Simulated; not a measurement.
# The valence band of EuAgSeF as photoemission sees it

What would valence photoemission of EuAgSeF look like, and what sets its shape?

Calculated with an electronic-structure code; DFT, PBEsol, plane-wave PAW, default files, scalar-relativistic, in the first sound run; inputs show where later runs differ.

## (1) Set-up

The structure is tetragonal, space group P4/nmm (No. 129). Conventional cell: a = 4.154 Å, b = 4.154 Å, c = 9.218 Å, α = 90.00°, β = 90.00°, γ = 90.00°. Nearest to Eu lie 4 F at 2.51 Å and 4 Se at 3.25 Å. Nearest to Ag lie 4 Se at 2.76 Å and 4 Ag at 2.94 Å. Nearest to Se lie 4 Ag at 2.76 Å and 4 Eu at 3.25 Å. Nearest to F lie 4 Eu at 2.51 Å. Farther neighbours and most contacts between anions are not listed.

## (2) Self-consistent run, DOS and bands

The base run gives the projected DOS, from which the spectra are built. The DOS is taken on a denser mesh than the density.

Input file input.yaml:

```yaml
crystal:
  lattice:
    - [4.15427, 0.0, 0.0]
    - [0.0, 4.15427, 0.0]
    - [0.0, 0.0, 9.2183]
  atoms:
    - { symbol: Eu, position: [0.0, 0.5, 0.65242], spin: 7.0 }
    - { symbol: Eu, position: [0.5, 0.0, 0.34758], spin: 7.0 }
    - { symbol: Ag, position: [0.5, 0.5, 0.0] }
    - { symbol: Ag, position: [0.0, 0.0, 0.0] }
    - { symbol: Se, position: [0.5, 0.0, 0.8032] }
    - { symbol: Se, position: [0.0, 0.5, 0.1968] }
    - { symbol: F, position: [0.5, 0.5, 0.5] }
    - { symbol: F, position: [0.0, 0.0, 0.5] }
magnetization:
  spin_polarized: true
kpoints:
  mp_grid: { grid: [6, 6, 4] }
  band_path:
    path:
      - [[0.0, 0.0, 0.0], [0.0, 0.5, 0.0], [0.5, 0.5, 0.0], [0.0, 0.0, 0.0], [0.0, 0.0, 0.5], [0.0, 0.5, 0.5], [0.5, 0.5, 0.5], [0.0, 0.0, 0.5]]
      - [[0.0, 0.5, 0.0], [0.0, 0.5, 0.5]]
      - [[0.5, 0.5, 0.0], [0.5, 0.5, 0.5]]
    npoints: 10
scf:
  occupations: { method: fermi_dirac, width: 0.02 }
  n_extra_bands: 20
hamiltonian:
  xc: pbesol
  pseudopotentials: { kind: paw }
output:
  forces: true
  stress: true
  dos:
    projected: true
    de: 0.05
    e_range: [-28, 12]
    nscf_kmesh: { grid: [10, 10, 6] }
  fatbands: true
```

Started as:

```sh
$ dft run input.yaml --threads 4 --pin off --max-ram 8192MiB --backend cpu --events-out ev --progress --plain --runs-dir out
```

Numbers of over 12 decimals in the logs are rounded to 6 here.

The log of the run:

```text
Warning: the band count 79 (scf.n_extra_bands) hosts the net moment |M| = 14.0000 μB (N_el = 118) but caps the reachable moment at 2·n_bands − N_el = 40.0000 μB, below the 80 bands that the automatic rule leaves for it — a moment growing past the seed, or the majority channel's smearing tail, pins there with fewer empty majority states than that count leaves; raise or omit scf.n_extra_bands unless the cap is intended
Eu: projections on atomic orbitals take those of the free atom [Kr 4d10] 4f7 5s2 5p6 5d0 6s2, of charge +0.00 (hamiltonian.pseudopotentials.projection_atoms); the dataset's partial waves leave at most 1.0e-3 of an orbital's norm unspanned inside its sphere
scf.n_extra_bands = 20 over 59 filled bands (N_el = 118.0): the run solves 79 bands
Engine: dft, aarch64-unknown-linux-gnu
Pseudopotentials: kind: paw
Pseudopotential: Eu, paw, valence charge 17, recommended cutoff 420 eV (normal), Eu.paw
Pseudopotential: Ag, paw, valence charge 19, recommended cutoff 420 eV (normal), Ag.paw
Pseudopotential: Se, paw, valence charge 16, recommended cutoff 420 eV (normal), Se.paw
Pseudopotential: F, paw, valence charge 7, recommended cutoff 420 eV (normal), F.paw
Functional definition: PBEsol
  exchange = pbesol_x
  correlation = pbesol_c
Crystal: 8 atoms, lattice volume = 159.089 Å³
Basis set: ecut = 420 eV, 3071 PW (Γ), exchange–correlation on 60×60×128 points (8 copies of the dense FFT grid, shifted against one another)
Bands: 79, of which v1, the nominal top of the filled ones, is band 59 counted from 1 (58 counted from 0)
Symmetry: 16 space group operations
Space group: P4/nmm (ITA 129), of the structure as read, at distance tolerance 5.4e-5 Å
Magnetic group: BNS 129.411 (UNI 1071), of the structure as read, at distance tolerance 5.4e-5 Å
k-points: 30 of 144
Non-local potential: Eu, projectors of the file, l = 0: 3, l = 1: 2, l = 2: 2, l = 3: 3
Non-local potential: Ag, projectors of the file, l = 0: 3, l = 1: 2, l = 2: 2, l = 3: 1
Non-local potential: Se, projectors of the file, l = 0: 2, l = 1: 2, l = 2: 3, l = 3: 1
Non-local potential: F, projectors of the file, l = 0: 2, l = 1: 2, l = 2: 1
PAW form: soft (Blöchl's): semilocal exchange-correlation on the pseudo side does not see the compensation charge
PAW frozen core: Eu, regenerated for the run's functional, and the local potential with it (the file was generated under x = pbe(κ = 0.804, μ = 0.219515), c = pbe(β = 0.066725))
PAW frozen core: Ag, regenerated for the run's functional, and the local potential with it (the file was generated under x = pbe(κ = 0.804, μ = 0.219515), c = pbe(β = 0.066725))
PAW frozen core: Se, regenerated for the run's functional, and the local potential with it (the file was generated under x = pbe(κ = 0.804, μ = 0.219515), c = pbe(β = 0.066725))
PAW frozen core: F, regenerated for the run's functional, and the local potential with it (the file was generated under x = pbe(κ = 0.804, μ = 0.219515), c = pbe(β = 0.066725))
PAW one-centre angular grid: Eu, 590 points (default); XC on 64 Gauss nodes
PAW one-centre angular grid: Ag, 590 points (default); XC on 64 Gauss nodes
PAW one-centre angular grid: Se, 590 points (default); XC on 64 Gauss nodes
PAW one-centre angular grid: F, 110 points (default); XC on 64 Gauss nodes
Initial density: superposition of atomic densities (chi_scale 0.1, normalization cell, long waves of neutral atoms (reshape's long-wave potential 6.12 eV rms, cloud 2.02 Å wide))
Starting moments: Σ|m| = 14 μB on 2 of 8 sites
Initial wavefunctions: pseudopotential atomic-orbital guess
Functional: x = pbesol(κ = 0.804, μ = 0.123457), c = pbesol(β = 0.046)
SCF iter   1: F=—  HF=-44838.495094 eV  |F-HF|=—  |Δ(HF+E_count)|=         —  Δρ=7.72e-2 (↑7.72e-2 ↓6.58e-2)  dr2=4.22e1  dr2_m=6.38e-1  M=13.440 μB ∫|m|=13.750 μB  β_m=0.30  ethr=3.10e-3  ⟨swp⟩=6.1  Hψ=15692  notcnv=0  defer=13
Mixer restart at iter 1: flushing history
preconditioner: auto → Kerker (q_TF=auto, 2.596 Å⁻¹)  [metal: Δε(μ)=0.011 eV  Ē_g=11.940 eV  σ=0.020 eV  W_gap=0.14  n_scr=54 (ndim 8)  ℏωp=26.0 eV  f_vac=0.000  D(μ)=17.90/eV (n_scr^D=236)]
spin=Collinear: Kerker preconditioning applied to the charge; magnetization (m = ρ↑ − ρ↓) channel mixes plain (no charge-response kernel on spin).
SCF iter   2: F=—  HF=-44833.761273 eV  |F-HF|=—  |Δ(HF+E_count)|=    4.73e0  Δρ=3.22e-2 (↑3.22e-2 ↓2.46e-2)  dr2=1.44e1  dr2_m=3.19e-1  M=13.534 μB ∫|m|=13.706 μB  β_m=0.39  ethr=3.10e-3  ⟨swp⟩=2.9  Hψ=8935  notcnv=0  defer=415
SCF iter   3: F=—  HF=-44832.826110 eV  |F-HF|=—  |Δ(HF+E_count)|=   9.35e-1  Δρ=1.66e-2 (↑1.66e-2 ↓9.77e-3)  dr2=5.89e0  dr2_m=1.14e-1  M=13.646 μB ∫|m|=13.773 μB  β_m=0.57  ethr=3.10e-3  ⟨swp⟩=2.6  Hψ=8075  notcnv=0  defer=416
SCF iter   4: F=—  HF=-44832.781514 eV  |F-HF|=—  |Δ(HF+E_count)|=   4.46e-2  Δρ=9.19e-3 (↑9.19e-3 ↓5.62e-3)  dr2=1.44e0  dr2_m=1.82e-2  M=13.775 μB ∫|m|=13.893 μB  β_m=0.70  ethr=3.10e-3  ⟨swp⟩=3.1  Hψ=7220  notcnv=0  defer=440
SCF iter   5: F=—  HF=-44832.868022 eV  |F-HF|=—  |Δ(HF+E_count)|=   8.65e-2  Δρ=4.81e-3 (↑4.81e-3 ↓3.56e-3)  dr2=1.86e-1  dr2_m=3.51e-3  M=13.935 μB ∫|m|=14.063 μB  β_m=0.85  ethr=1.22e-3  ⟨swp⟩=3.7  Hψ=8976  notcnv=0  defer=448
SCF iter   6: F=—  HF=-44832.878940 eV  |F-HF|=—  |Δ(HF+E_count)|=   1.09e-2  Δρ=2.60e-3 (↑2.60e-3 ↓1.42e-3)  dr2=2.65e-2  dr2_m=1.92e-3  M=13.958 μB ∫|m|=14.096 μB  β_m=0.86  ethr=1.57e-4  ⟨swp⟩=4.7  Hψ=10115  notcnv=0  defer=501
SCF iter   7: F=—  HF=-44832.880257 eV  |F-HF|=—  |Δ(HF+E_count)|=   1.32e-3  Δρ=1.29e-3 (↑1.29e-3 ↓7.27e-4)  dr2=1.49e-2  dr2_m=5.08e-4  M=13.958 μB ∫|m|=14.096 μB  β_m=0.78  ethr=2.25e-5  ⟨swp⟩=4.0  Hψ=8652  notcnv=0  defer=499
SCF iter   8: F=—  HF=-44832.874712 eV  |F-HF|=—  |Δ(HF+E_count)|=   5.54e-3  Δρ=1.11e-3 (↑1.11e-3 ↓4.44e-4)  dr2=5.58e-3  dr2_m=3.21e-4  M=13.958 μB ∫|m|=14.089 μB  β_m=0.84  ethr=1.26e-5  ⟨swp⟩=4.4  Hψ=9089  notcnv=0  defer=500
SCF iter   9: F=—  HF=-44832.876038 eV  |F-HF|=—  |Δ(HF+E_count)|=   1.33e-3  Δρ=5.22e-4 (↑5.22e-4 ↓2.31e-4)  dr2=2.94e-3  dr2_m=6.33e-5  M=13.957 μB ∫|m|=14.089 μB  β_m=0.78  ethr=4.73e-6  ⟨swp⟩=2.9  Hψ=9139  notcnv=0  defer=504
SCF iter  10: F=—  HF=-44832.875645 eV  |F-HF|=—  |Δ(HF+E_count)|=   3.92e-4  Δρ=4.21e-4 (↑4.21e-4 ↓2.05e-4)  dr2=1.18e-3  dr2_m=4.72e-5  M=13.957 μB ∫|m|=14.089 μB  β_m=0.73  ethr=2.49e-6  ⟨swp⟩=2.1  Hψ=8290  notcnv=0  defer=502
SCF iter  11: F=—  HF=-44832.875571 eV  |F-HF|=—  |Δ(HF+E_count)|=   7.49e-5  Δρ=1.89e-4 (↑1.89e-4 ↓9.41e-5)  dr2=2.33e-4  dr2_m=1.20e-5  M=13.957 μB ∫|m|=14.090 μB  β_m=0.81  ethr=1.00e-6  ⟨swp⟩=2.8  Hψ=7987  notcnv=0  defer=501
SCF iter  12: F=—  HF=-44832.875566 eV  |F-HF|=—  |Δ(HF+E_count)|=   4.13e-6  Δρ=4.82e-5 (↑4.82e-5 ↓4.36e-5)  dr2=1.47e-5  dr2_m=2.97e-7  M=13.957 μB ∫|m|=14.090 μB  β_m=0.90  ethr=1.97e-7  ⟨swp⟩=2.0  Hψ=7706  notcnv=0  defer=501
SCF iter  13: F=—  HF=-44832.876406 eV  |F-HF|=—  |Δ(HF+E_count)|=   8.39e-4  Δρ=1.86e-5 (↑1.86e-5 ↓1.66e-5)  dr2=3.09e-6  dr2_m=6.66e-8  M=13.957 μB ∫|m|=14.090 μB  β_m=0.95  ethr=1.25e-8  ⟨swp⟩=2.0  Hψ=7334  notcnv=0  defer=501
SCF iter  14: F=—  HF=-44832.876406 eV  |F-HF|=—  |Δ(HF+E_count)|=   6.48e-8  Δρ=6.66e-6 (↑6.66e-6 ↓5.16e-6)  dr2=1.65e-7  dr2_m=8.46e-9  M=13.957 μB ∫|m|=14.090 μB  β_m=0.92  ethr=2.62e-9  ⟨swp⟩=2.0  Hψ=5890  notcnv=0  defer=501
iter 15 met the thresholds in force, and the SCF goes on: an eigenvalue changes by 0.67 meV, over its tolerance of 0.50 meV (output.eigenvalues, Limitations)
SCF iter  15: F=-44832.876406 eV  HF=-44832.876406 eV  |F-HF|=3.90e-8  |Δ(HF+E_count)|=   7.33e-9  Δρ=4.77e-6 (↑4.77e-6 ↓2.82e-6)  dr2=5.64e-8  dr2_m=4.26e-9  M=13.957 μB ∫|m|=14.090 μB  β_m=0.89  ethr=8.47e-11  ⟨swp⟩=11.5  Hψ=25597  notcnv=0
SCF iter  16: F=-44832.876406 eV  HF=-44832.876406 eV  |F-HF|=8.16e-9  |Δ(HF+E_count)|=   3.44e-9  Δρ=1.59e-6 (↑1.59e-6 ↓1.08e-6)  dr2=1.06e-8  dr2_m=5.33e-10  M=13.957 μB ∫|m|=14.090 μB  ethr=4.78e-11  ⟨swp⟩=2.5  Hψ=15273  notcnv=0
SCF 1 converged in 16 iterations: F = -44832.876406 eV  dr2 = 1.06e-8
  greatest PAW one-centre occupation: 1.001 electrons in one spin orbital (limit 2), on the Ag atom at site 3 (counted from 0), in its partial waves of l = 0
NSCF: frozen V_eff on 93 k-points
NSCF: frozen V_eff on 84 k-points
SCF converged after 16 iterations
an eigenvalue changed by more than its tolerance at an iteration that met the thresholds in force, so the SCF went on 1 time: the last check found none over its tolerance
Magnetization: 13.9571 μB (65.9785 up, 52.0215 down)
Absolute magnetization: 14.0909 μB (∫|ρ↑−ρ↓|, with the PAW one-centre terms)
Spin contamination: 0.0149 ħ² per cell (⟨S²⟩ above its minimum at these occupations)
Per-site moments (μB) at R_I (Å): [(6.664847, 1.034435), (6.664847, 1.034435), (0.00576517, 1.137608), (0.00576517, 1.137608), (-0.00970182, 1.137608), (-0.00970182, 1.137608), (-0.00455838, 1.034435), (-0.00455838, 1.034435)]
Free energy (F): -44832.876406 eV
Harris-Foulkes:  -44832.876406 eV  (|F-HF|=8.16e-9)
Internal energy: -44832.871016 eV  (E = F + TS)
E sigma→0 (E₀):  -44832.873711 eV
Entropy (-TS):   -0.005390 eV (-0.674 meV/atom)
Fermi energy:    12.742913 eV
--- Per-component energies (eV) ---
  E_band       = -1289.252519
  E_kinetic    = 2405.887608
  E_local      = -15291.521542  (includes V_loc(G=0)·N_el)
  E_nonlocal   = 91.529080
  E_hartree    = 6876.642992
  E_xc         = -1082.293300
  E_vxc        = -1271.436697  (∫ρ·V_xc dr)
  E_paw        = -24374.410194  (= ΣΔE_a)
  E_vpaw       = -976.997007  (= ΣTr[D̂ρ^β])
  E_aug_tail   = 0.003492  (compensation charges beyond the density's cutoff)
  E_ewald      = -13462.630077
  E_core_change = 3.920926  (= ΣΔE_core)
  E_smearing   = -0.005390  (= −TS)
  E_closure    = 0.000000  (closes the sum)
  Σ components = -44832.876406   (vs F -44832.876406, Δ=0.00e0)
--- Forces (eV/Å), atoms counted from 1 ---
  atom   1  Eu     0.00000000     0.00000000     0.13325377
  atom   2  Eu     0.00000000     0.00000000    -0.13325377
  atom   3  Ag     0.00000000     0.00000000    -0.00000000
  atom   4  Ag     0.00000000     0.00000000     0.00000000
  atom   5  Se     0.00000000     0.00000000    -0.23621053
  atom   6  Se     0.00000000     0.00000000     0.23621053
  atom   7  F      0.00000000     0.00000000     0.00000000
  atom   8  F      0.00000000     0.00000000     0.00000000
  max |Σ_I F_I| component: 6.94e-18 eV/Å
--- Stress (GPa, compression-positive) ---
       -3.202947       0.000000       0.000000
        0.000000      -3.202947       0.000000
        0.000000       0.000000      -2.350425
  P = ⅓ Tr σ = -2.9188 GPa (-29.188 kbar)
--- Band table (eV; the first three rows and the last of 60) ---
  k-point 0 ↑: bands = [... 55 lower, 12.5081, 12.5505, 12.5505, 12.5781, 12.5803, 12.5803, 12.5904, 12.6109, ... 16 higher]
  k-point 1 ↑: bands = [... 55 lower, 12.5076, 12.5612, 12.5612, 12.5788, 12.5815, 12.5815, 12.5969, 12.6131, ... 16 higher]
  k-point 2 ↑: bands = [... 55 lower, 12.5314, 12.5713, 12.5713, 12.5795, 12.5834, 12.5834, 12.6143, 12.6372, ... 16 higher]
  k-point 29 ↓: bands = [... 55 lower, 15.2269, 16.3675, 16.3675, 16.8251, 16.8251, 17.0654, 17.0654, 17.2261, ... 16 higher]
```

Wall time 83 s (4 threads of Arm Neoverse V1, shared host); peak memory 1.3 GiB; 5.4 min of CPU time.

Numbers from this step:

```yaml
free_energy: -44832.8764 eV
energy_at_zero_smearing: -44832.8737 eV
smearing_term_ts: 0.005390 eV
fermi_energy: 12.74 eV
magnetization: 13.96 μB
absolute_magnetization: 14.09 μB
site_moments: 6.665, 6.665, 0.005765, 0.005765, -0.009702, -0.009702, -0.004558, -0.004558 μB
symmetry_operations: 16
pressure: -2.919 GPa
zero_of_energy: Fermi level
share_of_occupied_states_in_no_projected_shell: 0.0042 of the occupied states in the window
dos_at_the_fermi_level: 7.647 states/eV/cell
```

Electronic bands along the path, in eV, zero at the Fermi level; # counts the bands kept:

```tsv
point	up #34	up #35	up #36	up #37	down #21	down #23	down #24	down #25
Γ	-0.11	-0.11	-0.06	-0.06	-1.58	-0.58	1.44	1.64
halfway	-0.10	-0.10	-0.09	0.37	-2.43	0.47	1.68	1.90
X	-0.10	-0.08	-0.08	0.69	-2.17	0.86	0.86	2.29
halfway	-0.11	-0.07	-0.07	0.83	-2.40	1.11	1.11	2.65
M	-0.11	-0.06	-0.06	1.07	-2.97	1.40	1.40	2.50
halfway	-0.09	-0.08	-0.06	0.59	-2.48	0.80	1.60	2.69
Γ	-0.11	-0.11	-0.06	-0.06	-1.58	-0.58	1.44	1.64
halfway	-0.11	-0.11	-0.07	-0.07	-1.60	-0.28	1.37	1.50
Z	-0.10	-0.09	-0.09	-0.05	-1.61	0.10	1.24	1.31
halfway	-0.11	-0.10	-0.06	0.44	-2.37	0.59	1.51	1.99
R	-0.10	-0.07	-0.07	0.77	-2.16	0.89	0.89	2.31
halfway	-0.11	-0.07	-0.07	1.19	-2.40	1.35	1.35	2.84
A	-0.12	-0.06	-0.06	1.35	-2.97	1.63	1.63	2.49
halfway	-0.09	-0.07	-0.07	0.88	-2.52	0.96	1.65	2.79
Z	-0.10	-0.09	-0.09	-0.05	-1.61	0.10	1.24	1.31
jump to X	-0.10	-0.08	-0.08	0.69	-2.17	0.86	0.86	2.29
halfway	-0.10	-0.07	-0.07	0.73	-2.17	0.87	0.87	2.30
R	-0.10	-0.07	-0.07	0.77	-2.16	0.89	0.89	2.31
jump to M	-0.11	-0.06	-0.06	1.07	-2.97	1.40	1.40	2.50
halfway	-0.12	-0.06	-0.06	1.20	-2.97	1.50	1.50	2.50
A	-0.12	-0.06	-0.06	1.35	-2.97	1.63	1.63	2.49
```

Of the projections kept (Eu s, Eu d, Eu f, Ag s, Ag d, Se s, Se p, F p, not projected), the largest for each band there; the rest of the weight can lie on other orbitals:

```tsv
point	up #34	up #35	up #36	up #37	down #21	down #23	down #24	down #25
Γ	Eu f 0.98	Eu f 0.98	Eu f 0.95	Eu f 0.95	Se p 0.74	Eu s 0.32	Eu d 0.67	Eu s 0.64
X	Eu f 0.97	Eu f 0.96	Eu f 0.96	Eu d 0.39	Se p 0.66	Eu d 0.34	Eu d 0.34	Eu d 0.60
M	Eu f 0.98	Eu f 0.98	Eu f 0.98	Eu d 0.48	Ag d 0.63	Eu d 0.43	Eu d 0.43	Ag s 0.61
Γ	Eu f 0.98	Eu f 0.98	Eu f 0.95	Eu f 0.95	Se p 0.74	Eu s 0.32	Eu d 0.67	Eu s 0.64
Z	Eu f 0.98	Eu f 0.94	Eu f 0.94	Eu f 0.37	Se p 0.75	Ag s 0.29	Eu s 0.50	Eu d 0.74
R	Eu f 0.97	Eu f 0.96	Eu f 0.96	Ag s 0.35	Se p 0.67	Ag s 0.42	Ag s 0.42	Eu d 0.66
```

The DOS has structure finer than the step of the table below, so its rows give means over 1 eV, whole bins alone (the curve runs from -27.0 to 4.12 eV). Peaks (eV: height): total -25.4: 16.6, -20.4: 27.3, -18.1: 20.7, -0.2: 81.0; Ag 4d -5.8: 9.38, -5.3: 10.7, -5.0: 10.0, -4.7: 10.0; Eu 4f -0.2: 79.5; F 2p -7.1: 11.5, -6.4: 8.59; Se 4p -5.8: 2.56, -5.4: 2.59, -2.7: 4.29, -2.4: 4.54.

* holds the states left over by the projection beside any projected weight of its own, shared among the starred shells. DOS against E, zero at the Fermi level; means over each step; 7 of 13 lines; values in states/eV/cell:

```tsv
E (eV)	total	Ag 4d	Eu 4f	F 2p	Se 4p	Eu 5d	Ag 5s
-26	0.352	1.6e-5	6.2e-4	4.9e-5	3.0e-4	0.0153	1.5e-4
-25	3.65	1.1e-4	0.0101	1.0e-3	0.00380	0.254	0.00151
-24	0	0	0	0	0	0	0
-23	0	0	0	0	0	0	0
-22	0	0	0	0	0	0	0
-21	0.128	1.9e-5	0	0.00192	5.8e-4	0.00107	1.6e-4
-20	5.87	7.5e-4	6.3e-4	0.0459	0.0183	0.0178	0.00387
-19	0	0	0	0	0	0	0
-18	6.00	0.00141	7.6e-4	0.0772	0.0287	0.0278	0.00745
-17	0	0	0	0	0	0	0
-16	0	0	0	0	0	0	0
-15	0	0	0	0	0	0	0
-14	4.00	0.0966	0.00490	0.00195	0.0136	0.267	0.186
-13	0	0	0	0	0	0	0
-12	0	0	0	0	0	0	0
-11	0	0	0	0	0	0	0
-10	0	0	0	0	0	0	0
-9	0	0	0	0	0	0	0
-8	1.33	0.0167	0.00706	1.06	0.0415	0.141	0.00716
-7	9.65	0.403	0.0655	7.76	0.362	0.641	0.113
-6	10.7	6.08	0.0288	1.86	1.82	0.198	0.486
-5	10.8	8.54	0.0160	0.104	1.55	0.166	0.247
-4	3.69	2.27	0.00704	0.0309	1.06	0.105	0.0602
-3	4.63	1.51	0.0438	0.0640	2.41	0.357	0.0779
-2	3.22	0.797	0.0532	0.0404	2.00	0.214	0.00620
-1	0.0102	2.1e-4	0.00147	8.7e-5	0.00230	2.7e-4	0.00172
0	14.4	0.0187	13.7	0.0580	0.180	0.114	0.124
1	3.16	0.0664	0.0879	0.0638	0.400	1.20	0.698
2	3.10	0.0474	0.0675	0.0541	0.122	1.55	0.395
3	5.99	0.0484	0.215	0.130	0.264	3.59	0.439
```

Simulated valence spectra by photon energy, shown to 13 eV, since a deeper line would dwarf them at some energies; the 100 % can be that line's tail at the edge; this run's widths, added to any smearing of the DOS itself: Gaussian 0.2 eV, Lorentzian 0.2 eV plus 0.03 an eV of depth. Intensity against binding energy, zero at the Fermi level; values in % of the maximum within 13 eV:

```tsv
binding energy (eV)	21.2 eV	150 eV	1486.7 eV	2984.3 eV	9251.7 eV
-1	1.67	1.26	1.41	1.60	2.15
0	40.5	60.6	60.7	60.8	48.3
1	5.17	2.42	2.95	3.55	5.13
2	49.4	1.17	6.45	12.6	31.3
3	64.4	1.07	10.1	19.4	45.5
4	40.2	0.759	10.4	18.8	38.6
5	76.5	1.59	30.1	52.4	97.1
6	91.0	3.60	26.2	46.3	93.1
7	98.9	11.4	5.60	9.86	24.7
8	17.6	1.90	1.30	2.43	7.18
9	3.67	0.366	0.549	1.15	4.39
10	1.74	0.177	0.397	0.952	4.72
11	1.05	0.123	0.382	1.06	6.48
12	-	0.125	0.524	1.68	11.9
```

Maxima picked by a test of local sharpness, so broad peaks and shoulders can be missing; peaks within 0.45 eV of a curve's cut are left out. Valence peaks, by row:

```tsv
photon energy (eV)	binding energy (eV)	height (% of the maximum within 13 eV)	main shell	its share (%)
21.2	7.05	100	F 2p	76.72
21.2	6.4	94.71	F 2p	49.48
21.2	5.95	91.16	Se 4p	44.03
21.2	5.35	85.31	Se 4p	46.2
21.2	2.65	91.58	Se 4p	79.44
21.2	0.15	65.44	Eu 4f	85.5
150	25.35	4.611	F 2s	98.83
150	7.05	11.55	F 2p	96.23
150	0.15	100	Eu 4f	99.7
1487	25.35	7.828	F 2s	91.56
1487	20.3	16.14	Eu 5p	97.77
1487	18.05	17.22	Eu 5p	97.89
1487	13.75	8.595	Se 4s	87.53
1487	5.8	27.91	Ag 4d	87.42
1487	5.25	31.16	Ag 4d	90.07
1487	2.7	12.91	Ag 4d	56.65
1487	0.15	100	Eu 4f	98.91
2984	25.35	18.16	F 2s	87.61
2984	20.3	63.34	Eu 5p	98.67
2984	18.05	67.71	Eu 5p	98.63
2984	13.75	30.89	Se 4s	90.98
2984	5.8	49.3	Ag 4d	81.99
2984	5.25	54.3	Ag 4d	85.63
2984	2.7	25.37	Ag 4d	47.76
2984	0.15	100	Eu 4f	97.31
9252	25.35	72.17	F 2s	80.04
9252	20.3	456.6	Eu 5p	99.21
9252	18.05	489	Eu 5p	99
9252	13.75	252.4	Se 4s	94.28
9252	5.85	97.57	Ag 4d	61.07
9252	5.25	100	Ag 4d	68.65
9252	2.65	61.22	Se 4p	56.32
9252	0.15	79.11	Eu 4f	84.37
```

Shapes are the site's partial DOS without matrix elements, which overweights lines from ligand s bands. The intensity by emission energy less the core level's binding energy, zero at the Fermi level; read off at these points; 7 of 10 lines; values in % of the unpolarised maximum:

```tsv
emission energy less the core level's binding energy (eV)	Ag L-beta2	Se K-beta valence	Se K-beta valence, E along x	Se K-beta valence, E along y	Se K-beta valence, E along z	Se L3-N1	F K
-26.0	0.520	0.676	0.691	0.691	0.645	0.434	0.0448
-25.0	0.575	0.752	0.771	0.771	0.714	0.517	0.0539
-24.0	0.638	0.820	0.840	0.840	0.778	0.609	0.0570
-23.0	0.712	0.923	0.950	0.950	0.868	0.749	0.0709
-22.0	0.802	1.09	1.14	1.14	1.00	0.968	0.108
-21.0	0.910	1.35	1.43	1.43	1.19	1.35	0.315
-20.0	1.04	1.60	1.70	1.70	1.39	1.85	0.484
-19.0	1.20	1.82	1.93	1.93	1.59	2.61	0.383
-18.0	1.41	2.05	2.17	2.17	1.82	4.00	0.860
-17.0	1.68	2.13	2.19	2.19	2.01	5.95	0.287
-16.0	2.06	2.30	2.29	2.29	2.33	11.8	0.196
-15.0	2.63	2.69	2.60	2.60	2.89	33.7	0.217
-14.0	3.39	3.29	3.10	3.10	3.66	94.9	0.284
-13.0	4.06	3.99	3.82	3.82	4.33	58.9	0.360
-12.0	4.96	5.00	4.88	4.88	5.25	17.8	0.508
-11.0	6.59	6.68	6.53	6.53	6.96	7.66	0.800
-10.0	9.49	9.56	9.31	9.31	10.1	4.29	1.47
-9.0	15.0	15.0	14.5	14.5	16.1	2.89	3.80
-8.0	26.6	26.3	25.2	25.2	28.6	2.51	29.3
-7.0	51.5	47.7	46.5	46.5	49.9	3.20	99.7
-6.0	87.0	73.6	73.6	73.6	73.6	4.72	34.9
-5.2	99.9	84.0	85.1	85.1	81.8	4.78	7.51
-5.0	99.0	85.0	86.4	86.4	82.1	4.63	5.70
-4.0	74.8	89.2	92.0	92.0	83.7	2.55	2.16
-3.0	48.6	99.5	101	101	96.7	1.70	1.78
-2.9	46.6	99.9	101	101	97.5	1.70	1.82
-2.0	30.8	83.7	85.1	85.1	80.8	1.48	1.19
-1.0	17.4	45.9	47.2	47.2	43.3	1.23	0.503
0.0	10.5	24.6	24.7	24.7	24.0	1.51	1.02
1.0	6.92	14.4	14.4	14.4	14.2	0.630	0.243
```

[end of part 1 of 5]

[Logs are printed without paths, hosts, clocks, repeated set-up lines and the standing remarks that a program may print on its own settings, such as how far it seeks lower states.]

[Hosts, paths, dates, database ids (printed as entryN), source tags and the programs' standing remarks are cut or masked in the printed files.]

[Maps of the electrostatic potential energy from the program leave out the sawtooth potential of an applied field or a dipole correction, so their vacuum need not be flat; work functions include it.]

[Peak lists hold at most the 14 tallest peaks of each spectrum; further lines can be left out.]
